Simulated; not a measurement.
## How many bands does the GW gap of Ge4H (hydrogen-terminated (111) film, 8 layers) need?

How do accuracy and time trade against each other in G0W0 on Ge4H (hydrogen-terminated (111) film, 8 layers)?

Program: an electronic-structure code. Level of theory: G0W0 on PBEsol, plane waves, PAW; PAW set soft_1. Results are calculated unless marked as measured.

## (1) The starting structure

The cell holds 10 atoms: 8 Ge and 2 H. Its edges and angles: a = 4.001 Å, b = 4.001 Å, c = 50.500 Å, α = 90.0°, β = 90.0°, γ = 120.0°. It derives from Ge. Vacuum lies along c.

Coordinates:

```cif
data_structure
_symmetry_space_group_name_H-M 'P 1'
_symmetry_Int_Tables_number 1
_cell_length_a 4.0008
_cell_length_b 4.0008
_cell_length_c 50.5000
_cell_angle_alpha 90.000
_cell_angle_beta 90.000
_cell_angle_gamma 120.000
_cell_volume 700.03
loop_
_atom_site_label
_atom_site_type_symbol
_atom_site_fract_x
_atom_site_fract_y
_atom_site_fract_z
_atom_site_occupancy
Ge1 Ge 0.33333 0.66667 0.39566 1
Ge2 Ge 0.00000 0.00000 0.41114 1
Ge3 Ge 0.00000 0.00000 0.45954 1
Ge4 Ge 0.66667 0.33333 0.47574 1
Ge5 Ge 0.66667 0.33333 0.52426 1
Ge6 Ge 0.33333 0.66667 0.54046 1
Ge7 Ge 0.33333 0.66667 0.58886 1
Ge8 Ge 0.00000 0.00000 0.60434 1
H9 H 0.33333 0.66667 0.36491 1
H10 H 0.00000 0.00000 0.63509 1
```

The structure was relaxed with PBEsol (ions only). The runs that relaxed it are not among those shown. The Coulomb interaction is cut off across the vacuum.

## (2) 417 empty bands, screening to 41 eV

Now the one-shot GW correction: screening in the RPA, then the self-energy of the levels asked for. This step takes PAW set soft_1 files.

Contents of input.yaml:

```yaml
crystal:
  lattice:
    - [4.000810168, 0.0, 0.0]
    - [-2.000405084, 3.4648032412, 0.0]
    - [0.0, 0.0, 50.5]
  atoms:
    - { symbol: Ge, position: [0.3333333333, 0.6666666667, 0.3956564849] }
    - { symbol: Ge, position: [0.0, 0.0, 0.4111404981] }
    - { symbol: Ge, position: [0.0, 0.0, 0.4595415556] }
    - { symbol: Ge, position: [0.6666666667, 0.3333333333, 0.4757361296] }
    - { symbol: Ge, position: [0.6666666667, 0.3333333333, 0.5242638704] }
    - { symbol: Ge, position: [0.3333333333, 0.6666666667, 0.5404584444] }
    - { symbol: Ge, position: [0.3333333333, 0.6666666667, 0.5888595019] }
    - { symbol: Ge, position: [0.0, 0.0, 0.6043435151] }
    - { symbol: H, position: [0.3333333333, 0.6666666667, 0.36490774] }
    - { symbol: H, position: [0.0, 0.0, 0.63509226] }
  periodic: [true, true, false]
kpoints:
  mp_grid: { grid: [6, 6, 1] }
hamiltonian:
  xc: pbesol
  pseudopotentials: { kind: paw, paw: { folder: soft_1 }, xc_functional: pbe }
scf:
  occupations: { method: fixed }
gw:
  n_empty_bands: 417
  ecut_chi: 41
  qp_bands: [v3, c3]
  qp_kpoints: band_edges
  screening: { model: contour_deformation }
```

Command:

```sh
> dft run input.yaml --threads 3 --pin off --max-ram 92160MiB --backend cuda --events-out ev --progress --plain --runs-dir out --devices 1 --max-vram 13GiB
```

Numbers of over 12 decimals in the logs are rounded to 6 here.

The program printed:

```text
GPUs: using 1 of 1 available (devices: 1).
Engine: dft, x86_64-unknown-linux-gnu
Pseudopotentials: kind: paw
Pseudopotential: Ge, paw, valence charge 14, recommended cutoff 420 eV (normal), soft_1/Ge.paw
Pseudopotential: H, paw, valence charge 1, recommended cutoff 420 eV (normal), soft_1/H.paw
Functional definition: PBEsol
  exchange = pbesol_x
  correlation = pbesol_c
device memory: the entry about to start is reckoned to put 5.4 GiB on a device that reports 43.1 GiB free (of which the cap on the GPU budget leaves the run 13.0 GiB)
GPU FFT provider: cuFFT
GPU libraries: cuBLAS 13.8.2, cuFFT 12.4.0, cuSOLVER 12.3.4
Crystal: 10 atoms, lattice volume = 700.032 Å³
Basis set: ecut = 420 eV, 13837 PW (Γ)
Bands: 69, of which v1, the nominal top of the filled ones, is band 57 counted from 1 (56 counted from 0)
Symmetry: 12 space group operations
Space group: P-3m1 (ITA 164), of the structure as read, at distance tolerance 8.9e-5 Å
k-points: 7 of 36
Non-local potential: Ge, projectors of the file, l = 0: 2, l = 1: 2, l = 2: 3, l = 3: 1
Non-local potential: H, projectors of the file, l = 0: 2, l = 1: 1
PAW form: soft (Blöchl's): semilocal exchange-correlation on the pseudo side does not see the compensation charge
PAW frozen core: Ge, regenerated for the run's functional, and the local potential with it (the file was generated under x = pbe(κ = 0.804, μ = 0.219515), c = pbe(β = 0.066725))
PAW one-centre angular grid: Ge, 590 points (default); XC on 64 Gauss nodes
PAW one-centre angular grid: H, 110 points (default); XC on 64 Gauss nodes
Initial density: superposition of atomic densities (neutral atoms: chi_scale 0, normalization atom)
Initial wavefunctions: pseudopotential atomic-orbital guess
GPU buffer pool allocated for 262440 grid points (all kernels)
GPU transforms: local potential and band sums: pruned to the plane-wave sphere, on 27×27×360
Functional: x = pbesol(κ = 0.804, μ = 0.123457), c = pbesol(β = 0.046)
iter 1 solved again at ethr=2.72e-3 eV; its pass at ethr=3.10e-3 eV (dr2=3.10e0 eV) is discarded
SCF iter   1: F=—  HF=-34059.383137 eV  |F-HF|=—  |Δ(HF+E_count)|=         —  Δρ=2.30e-2  dr2=3.08e0  ethr=2.72e-3  ⟨swp⟩=1.0  Hψ=2240  notcnv=0  defer=59
preconditioner: auto → Resta (q_TF=auto, 2.016 Å⁻¹)  ε∞=1.5  [insulator: Δε(μ)=0.456 eV  Ē_g=22.213 eV  n_scr=122 (ndim 8)  ℏωp=15.0 eV  f_vac=0.695  ε∞_Penn≈1.5  vacuum switching on, ρ_ref=3.6e-2 e/Å³]
SCF iter   2: F=—  HF=-34058.789465 eV  |F-HF|=—  |Δ(HF+E_count)|=   5.94e-1  Δρ=1.07e-2  dr2=6.53e-1  ethr=2.70e-3  ⟨swp⟩=2.0  Hψ=545  notcnv=0  defer=66
SCF iter   3: F=—  HF=-34058.738940 eV  |F-HF|=—  |Δ(HF+E_count)|=   5.05e-2  Δρ=2.73e-3  dr2=6.40e-1  ethr=5.73e-4  ⟨swp⟩=3.9  Hψ=734  notcnv=0  defer=69
SCF iter   4: F=—  HF=-34058.657919 eV  |F-HF|=—  |Δ(HF+E_count)|=   8.10e-2  Δρ=1.19e-3  dr2=1.71e-2  ethr=5.62e-4  ⟨swp⟩=3.7  Hψ=600  notcnv=0  defer=69
SCF iter   5: F=—  HF=-34058.656449 eV  |F-HF|=—  |Δ(HF+E_count)|=   1.47e-3  Δρ=4.82e-4  dr2=1.36e-3  ethr=1.50e-5  ⟨swp⟩=3.9  Hψ=716  notcnv=0  defer=69
SCF iter   6: F=—  HF=-34058.656527 eV  |F-HF|=—  |Δ(HF+E_count)|=   7.78e-5  Δρ=1.76e-4  dr2=1.41e-4  ethr=1.20e-6  ⟨swp⟩=3.1  Hψ=712  notcnv=0  defer=69
SCF iter   7: F=—  HF=-34058.656557 eV  |F-HF|=—  |Δ(HF+E_count)|=   2.98e-5  Δρ=3.25e-5  dr2=4.91e-6  ethr=1.23e-7  ⟨swp⟩=2.9  Hψ=802  notcnv=0  defer=68
SCF iter   8: F=—  HF=-34058.656560 eV  |F-HF|=—  |Δ(HF+E_count)|=   3.49e-6  Δρ=1.03e-5  dr2=6.69e-7  ethr=4.31e-9  ⟨swp⟩=3.7  Hψ=972  notcnv=0  defer=68
SCF iter   9: F=-34058.656561 eV  HF=-34058.656561 eV  |F-HF|=4.20e-8  |Δ(HF+E_count)|=   4.65e-7  Δρ=2.77e-6  dr2=6.07e-8  ethr=8.77e-11  ⟨swp⟩=18.9  Hψ=2525  notcnv=0
SCF 1 converged in 9 iterations: F = -34058.656561 eV  dr2 = 6.07e-8
  greatest PAW one-centre occupation: 0.998 electrons in one spin orbital (limit 2), on the Ge atom at site 7 (counted from 0), in its partial waves of l = 2
device memory: the entry about to start is reckoned to put 6.3 GiB (of the 6.5 GiB reckoned in all, the device holds 0.2 GiB already) on a device that reports 43.0 GiB free (of which the cap on the GPU budget leaves the run 12.8 GiB)
NSCF: frozen V_eff on 7 k-points
the band table was solved once the SCF had ended and its energy, with any forces and stress, was formed, with the checks that follow a solve (2574 applications of the Hamiltonian). They found nothing against the state; the energy, forces and stress were not computed again (output.eigenvalues in the input reference)
device memory: the entry about to start is reckoned to put 7.3 GiB on a device that reports 50.4 GiB free (of which the cap on the GPU budget leaves the run 13.0 GiB)
NSCF: frozen V_eff on 7 k-points
G₀W₀ screening: q 1/7
[... further progress lines ...]
SCF converged after 9 iterations
Free energy (F): -34058.656561 eV
Harris-Foulkes:  -34058.656561 eV  (|F-HF|=4.20e-8)
Internal energy: -34058.656561 eV  (E = F + TS)
E sigma→0 (E₀):  -34058.656561 eV
Fermi energy:    -4.324011 eV
--- Per-component energies (eV) ---
  E_band       = -2639.889427
  E_kinetic    = 768.657931
  E_local      = -721259.923285  (includes V_loc(G=0)·N_el)
  E_nonlocal   = 1759.769036
  E_hartree    = 359487.901999
  E_xc         = -584.711055
  E_vxc        = -542.140687  (∫ρ·V_xc dr)
  E_paw        = -15784.274641  (= ΣΔE_a)
  E_vpaw       = -2341.990507  (= ΣTr[D̂ρ^β])
  E_aug_tail   = -0.001641  (compensation charges beyond the density's cutoff)
  E_ewald      = 341546.581594
  E_core_change = 7.343502  (= ΣΔE_core)
  E_smearing   = -0.000000  (= −TS)
  E_closure    = 0.000000  (closes the sum)
  Σ components = -34058.656561   (vs F -34058.656561, Δ=0.00e0)
--- Band table (eV; the first three rows and the last of 7) ---
  k-point 0: bands = [... 53 lower, -4.7499, -4.7499, -4.3240, -4.3240, -3.9562, -3.7534, -3.5703, -3.3854, ... 8 higher]
  k-point 1: bands = [... 53 lower, -5.7343, -5.2994, -5.2405, -4.7715, -2.7428, -2.5301, -2.4929, -2.3326, ... 8 higher]
  k-point 2: bands = [... 53 lower, -6.4839, -5.9637, -5.8941, -5.4733, -3.3176, -3.1820, -2.9072, -2.5513, ... 8 higher]
  k-point 6: bands = [... 53 lower, -7.7970, -6.7484, -6.7484, -6.7264, -2.2631, -2.1440, -2.1440, -0.7322, ... 8 higher]
  ° read free of the cell's end (the report's vacuum.weakly_bound_levels)
--- G₀W₀: contour deformation, 7 samples at zero and on the imaginary axis and 2 off it, 36 q-points, 417 empty bands' worth ---
  eigenvalues of the whole cell's RPA ε∞ on this k-mesh (on a slab, of 1 + 4πα/V) = 1.2547, 13.0781, 13.0781; static W/v taken at q = 0 is 0.230501
  bands read: the sum over 474 bands ends inside a degenerate multiplet in 1 slot, whose members it reads at an even weight; the widest, k=0: bands 474 to 475 (counted from 1) at 1/2 each
  gw.qp_kpoints: band_edges: 5 of 7 stored k-points solved, in 1 pass; an edge of the gap read off the rows below is read off those points alone
    valence top: of the k-points left out ik 4 came nearest to being solved in a further pass, in band 57 (counted from 1, as in the quasiparticle table): it holds the edge there only if its correction is more favourable than any solved in that band by at least 1.059 eV; those differ by 0.157 eV
    conduction bottom: of the k-points left out ik 5 came nearest to being solved in a further pass, in band 58 (counted from 1, as in the quasiparticle table): it holds the edge there only if its correction is more favourable than any solved in that band by at least 1.112 eV; those differ by 0.239 eV
  `?` marks the rows in doubt; gw_qp.tsv's column doubts and the gw_qp event give each row's grounds
    ik  band        ε_KS         Σx   Σc(E_QP)       V_xc       Z   E_QP_lin       E_QP  E_QP is
     0    55     -4.7499   -15.2346     1.2088   -14.0883  0.7113    -4.6880    -4.6875  root
     0    56     -4.3240   -15.2949     1.0501   -14.3552  0.7237    -4.2143    -4.2136  root
     0    57     -4.3240   -15.2949     1.0501   -14.3552  0.7237    -4.2143    -4.2136  root
     0    58     -3.9562   -10.2013    -3.1480   -13.9637  0.7264    -3.2980    -3.3418  root
     0    59     -3.7534   -10.5159    -3.1551   -14.3300  0.7217    -3.0202    -3.0945  root ?
     0    60     -3.5703   -11.5493    -2.9066   -15.4186  0.7233    -2.7269    -2.6075  root ?
     1    55     -5.2994   -14.8380     1.3313   -13.5356  0.7177    -5.2706    -5.2705  root
     1    56     -5.2405   -15.0908     1.3614   -13.7569  0.7053    -5.2131    -5.2130  root
     1    57     -4.7715   -15.1687     1.1789   -14.0716  0.7205    -4.6903    -4.6898  root
     1    58     -2.7428    -9.8757    -3.3654   -13.8611  0.7224    -2.0530    -2.1227  root ?
     1    59     -2.5301    -9.0251    -3.5240   -13.0576  0.7189    -1.9853    -2.0216  root
     1    60     -2.4929    -8.1932    -3.4834   -12.0904  0.7185    -2.0579    -2.0790  root
     2    55     -5.9637   -15.0593     1.6725   -13.3634  0.6948    -5.9871    -5.9871  root
     2    56     -5.8941   -14.8971     1.5594   -13.3324  0.7111    -5.8992    -5.8992  root
     2    57     -5.4733   -15.1214     1.4710   -13.6815  0.7138    -5.4424    -5.4423  root
     2    58     -3.3176    -8.0531    -3.3273   -11.7614  0.7272    -2.9215    -2.9367  root
     2    59     -3.1820    -9.1873    -3.2978   -12.9898  0.7253    -2.6440    -2.6773  root
     2    60     -2.9072    -7.9012    -3.4623   -11.7431  0.7178    -2.5154    -2.5275  root
     3    55     -6.2489   -15.0725     1.8013   -13.2305  0.6912    -6.2897    -6.2895  root
     3    56     -6.1756   -14.9776     1.7192   -13.2284  0.7072    -6.2056    -6.2056  root
     3    57     -5.7553   -15.1304     1.5963   -13.5466  0.7115    -5.7429    -5.7429  root
     3    58     -3.4196    -9.6837    -3.1866   -13.4161  0.7256    -2.8320    -2.8738  root
     3    59     -3.3809    -7.5028    -3.4477   -11.2610  0.7274    -3.0607    -3.0705  root
     3    60     -3.0308    -7.8465    -3.4749   -11.6771  0.7191    -2.6558    -2.6751  root
     6    55     -6.7484   -14.7987     1.9396   -12.7852  0.6979    -6.8228    -6.8223  root
     6    56     -6.7484   -14.7987     1.9396   -12.7852  0.6979    -6.8228    -6.8223  root
     6    57     -6.7264   -14.7164     1.8756   -12.7945  0.7013    -6.7730    -6.7727  root
     6    58     -2.2631    -7.6252    -3.6755   -11.7029  0.7240    -1.8436    -1.8610  root
     6    59     -2.1440    -7.5809    -3.6875   -11.6733  0.7229    -1.7212    -1.7391  root
     6    60     -2.1440    -7.5809    -3.6875   -11.6733  0.7229    -1.7212    -1.7391  root
```

Run time: 47 s. Hardware: 1 × NVIDIA H100 80GB HBM3 (shared by 6 runs) with 3 threads of AMD EPYC 7R13 (Zen 3), shared host; peak memory 2.3 GiB.

The column dr2 measures how far the density is from self-consistency, as an energy; F and HF (Harris–Foulkes) agree once it is small.

This step gave:

- bands summed: 474
- plane waves in the screening matrix: 401
- q-points in the mesh: 36
- G0W0 gap on the mesh: 0.8718 eV
- k of the valence top: 0, 0, 0
- k of the conduction bottom: 0, 0, 0
- starting gap on the mesh: 0.3678 eV
- Z at the valence top: 0.7237
- Z at the conduction bottom: 0.7264
- least direct G0W0 gap on the computed points: 0.8718 eV

The gap on the mesh goes from 0.37 eV to 0.87 eV, a correction of +0.50 eV. Between the two edge states, bare exchange in place of the xc potential would open the gap by 4.70 eV, and correlation takes back 4.20 eV.

## (3) 1032 empty bands, screening to 75 eV

Another rung: the empty bands reach about as high as the screening cutoff, so the two stay in balance.

input.yaml, as its differences from that of step 2:

```diff
@@ -24,5 +24,6 @@
   occupations: { method: fixed }
+  convergence: { dr2_threshold: 1.0e-10 }
 gw:
-  n_empty_bands: 417
-  ecut_chi: 41
+  n_empty_bands: 1032
+  ecut_chi: 75.0
   qp_bands: [v3, c3]
```

The program printed:

```text
GPUs: using 1 of 1 available (devices: 1).
[...]
GPU FFT provider: cuFFT
GPU libraries: cuBLAS 13.8.2, cuFFT 12.4.0, cuSOLVER 12.3.4
Crystal: 10 atoms, lattice volume = 700.032 Å³
Basis set: ecut = 420 eV, 13837 PW (Γ)
Bands: 69, of which v1, the nominal top of the filled ones, is band 57 counted from 1 (56 counted from 0)
[... 1 set-up line left out ...]
[...]
k-points: 7 of 36
[...]
GPU buffer pool allocated for 262440 grid points (all kernels)
[...]
SCF iter  12: F=-34058.656561 eV  HF=-34058.656561 eV  |F-HF|=1.01e-9  |Δ(HF+E_count)|=  1.38e-10  Δρ=5.96e-8  dr2=2.70e-11  ethr=1.00e-12  ⟨swp⟩=19.1  Hψ=2488  notcnv=0
SCF 1 converged in 12 iterations: F = -34058.656561 eV  dr2 = 2.70e-11
[...]
NSCF: frozen V_eff on 7 k-points
[...]
G₀W₀ screening: q 1/7
[... further progress lines ...]
SCF converged after 12 iterations
Free energy (F): -34058.656561 eV
[...]
Internal energy: -34058.656561 eV  (E = F + TS)
E sigma→0 (E₀):  -34058.656561 eV
Fermi energy:    -4.323907 eV
[...]
--- Band table (eV; the first three rows and the last of 7) ---
  k-point 0: bands = [... 53 lower, -4.7499, -4.7499, -4.3239, -4.3239, -3.9561, -3.7533, -3.5702, -3.3853, ... 8 higher]
  k-point 1: bands = [... 53 lower, -5.7342, -5.2993, -5.2405, -4.7714, -2.7427, -2.5300, -2.4928, -2.3325, ... 8 higher]
  k-point 2: bands = [... 53 lower, -6.4838, -5.9636, -5.8940, -5.4732, -3.3175, -3.1819, -2.9070, -2.5512, ... 8 higher]
  k-point 6: bands = [... 53 lower, -7.7969, -6.7483, -6.7483, -6.7263, -2.2630, -2.1439, -2.1439, -0.7321, ... 8 higher]
  ° read free of the cell's end (the report's vacuum.weakly_bound_levels)
[...]
0    55     -4.7499   -15.2346     0.8932   -14.0883  0.7070    -5.0114    -5.0030  root
     0    56     -4.3239   -15.2949     0.7148   -14.3552  0.7192    -4.5529    -4.5487  root
     0    57     -4.3239   -15.2949     0.7148   -14.3552  0.7192    -4.5529    -4.5487  root
     0    58     -3.9561   -10.2013    -3.3859   -13.9637  0.7240    -3.5642    -3.5796  root ?
     0    59     -3.7533   -10.5159    -3.3870   -14.3301  0.7191    -3.3027    -3.3262  root
     0    60     -3.5702   -11.5491    -3.3801   -15.4185  0.7197    -3.0598    -3.0809  root
     1    55     -5.2993   -14.8380     1.0378   -13.5356  0.7132    -5.5702    -5.5639  root
     1    56     -5.2405   -15.0908     1.0614   -13.7569  0.7014    -5.5214    -5.5129  root
     1    57     -4.7714   -15.1687     0.8559   -14.0716  0.7163    -5.0176    -5.0126  root
[...]
6    57     -6.7263   -14.7164     1.6164   -12.7945  0.6981    -7.0409    -7.0318  root
     6    58     -2.2630    -7.6252    -3.8530   -11.7028  0.7229    -2.0340    -2.0385  root
     6    59     -2.1439    -7.5809    -3.8630   -11.6733  0.7213    -1.9098    -1.9146  root
     6    60     -2.1439    -7.5809    -3.8630   -11.6733  0.7213    -1.9098    -1.9146  root
```

The job ended after 87 s (1 × NVIDIA H100 80GB HBM3 (shared by 6 runs) with 3 threads; peak memory 4.6 GiB).

This step gave:

```
bands summed                                 : 1089
plane waves in the screening matrix          : 1013
q-points in the mesh                         : 36
G0W0 gap on the mesh                         : 0.9692 eV
k of the valence top                         : 0, 0, 0
k of the conduction bottom                   : 0, 0, 0
starting gap on the mesh                     : 0.3678 eV
Z at the valence top                         : 0.7192
Z at the conduction bottom                   : 0.7240
least direct G0W0 gap on the computed points : 0.9692 eV
```

Against the run with 6×6×1 mesh, 417 empty bands, screening to 41 eV, PAW set soft_1 files, the gap moves by +0.10 eV.

## (4) The runs together

Times are wall times on 1 × NVIDIA H100 80GB HBM3 (shared by 6 runs) with 3 threads of AMD EPYC 7R13 (Zen 3), shared host, good to a factor of about two.

```
 mesh           files            frequency  bands summed  cutoff (eV)  start (eV)  G0W0 (eV)  time  host memory (GiB)
6×6×1  PAW set soft_1  contour deformation           474           41       0.368      0.872  47 s                2.3
6×6×1  PAW set soft_1  contour deformation          1089           75       0.368      0.969  87 s                4.6
```

The parts of the quasiparticle energy at the two band edges (eV; QP = start + Σx + Σc − Vxc):

```
       run               edge  start      Σx     Σc     Vxc     Z     QP
 474 bands        valence top  -4.32  -15.29   1.05  -14.36  0.72  -4.21
 474 bands  conduction bottom  -3.96  -10.20  -3.15  -13.96  0.73  -3.34
1089 bands        valence top  -4.32  -15.29   0.71  -14.36  0.72  -4.55
1089 bands  conduction bottom  -3.96  -10.20  -3.39  -13.96  0.72  -3.58
```

## (5) Summary of results

```yaml
474_bands_41_ev: 0.872 eV
1089_bands_75_ev: 0.969 eV
mesh_and_start: 6×6×1, PBEsol
```

What this shows: From 474 to 1089 bands the gap moves by +0.10 eV. Σc changes by −0.34 eV at the valence top and −0.24 eV at the conduction bottom, so the levels themselves move more than the gap between them. In a film the band edges may be surface states, so its gap need not approach the bulk's. At these cutoffs the gaps of films stand short of the band limit, often by tenths of an eV, while the trend with thickness is less touched. The mesh in the plane is coarse for a sheet; gap and any exciton binding can still move on denser ones. The many-body steps are scalar-relativistic: spin-orbit coupling is not in them. The program marks a band-edge row as in doubt, so the gap is less sure than its digits.

[Paths, hosts, dates, memory and timing lines, banners, echoed tables and standing remarks are left out of the program output.]

[Logs are printed without paths, hosts, clocks, repeated set-up lines and the standing remarks that a program may print on its own settings, such as how far it seeks lower states.]

[Runs of the session that timed out or met a known fault of the program may be left out.]

[Cells called generated may have been cut or substituted from an entry of the Crystallography Open Database or the Materials Project.]

[Hosts, paths, dates, database ids (printed as entryN), source tags and the programs' standing remarks are cut or masked in the printed files.]
